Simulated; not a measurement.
Records of electronic-structure calculations.

Arsenene monolayer in a perpendicular field. The cell holds 2 atoms: 2 As. Cell: a = 3.564 Å, b = 3.564 Å, c = 19.371 Å, α = 90.0°, β = 90.0°, γ = 120.0°. Vacuum lies along c. The calculation used plane-wave DFT, r2SCAN-D4, built-in PAW (and 10 further levels or steps), with cutoff 500 eV, 18×18×1 k-mesh, smearing width 0.02585 eV, 1 layers, stack arsenene monolayer in one of its runs. The gap without field is 1.95 eV, the ionisation energy, upper face is 5.67 eV and the electron affinity, upper face is 3.72 eV. The equivalent conductor thickness, atoms held is 3.93 Å and the equivalent conductor thickness, atoms relaxed is 3.93 Å. The equivalent conductor thickness, LDA is 4.00 Å and the equivalent conductor thickness, PBE is 4.00 Å. The equivalent conductor thickness, r2SCAN is 3.93 Å and the equivalent conductor thickness, HSE06 is 3.95 Å. It took 19 runs, 3.6 min in all on 4 threads of Arm Neoverse V2, shared host (the runs of this entry). The induced dipole equals that of a perfect conductor 3.93 Å thick, while the outer atoms lie 1.37 Å apart; an out-of-plane ε follows only once a thickness t is chosen, by 1 − 1/ε = 3.93 Å / t. The gap stays within 0.01 eV of 1.95 eV over the fields run, up to 0.25 V/Å in size. The program's warnings: xc potential rough in thin density. Across the functionals the thickness runs from 3.93 to 4.00 Å; those runs use a coarser k-mesh, so they are to be compared with each other. Semilocal functionals give gaps that are too small, and excitons are not included. Spin-orbit coupling is left out.

[Hosts, paths, dates, database ids (printed as entryN), source tags and the programs' standing remarks are cut or masked in the printed files.]

[Maps of the electrostatic potential energy from the program leave out the sawtooth potential of an applied field or a dipole correction, so their vacuum need not be flat; planar profiles and work functions include it.]
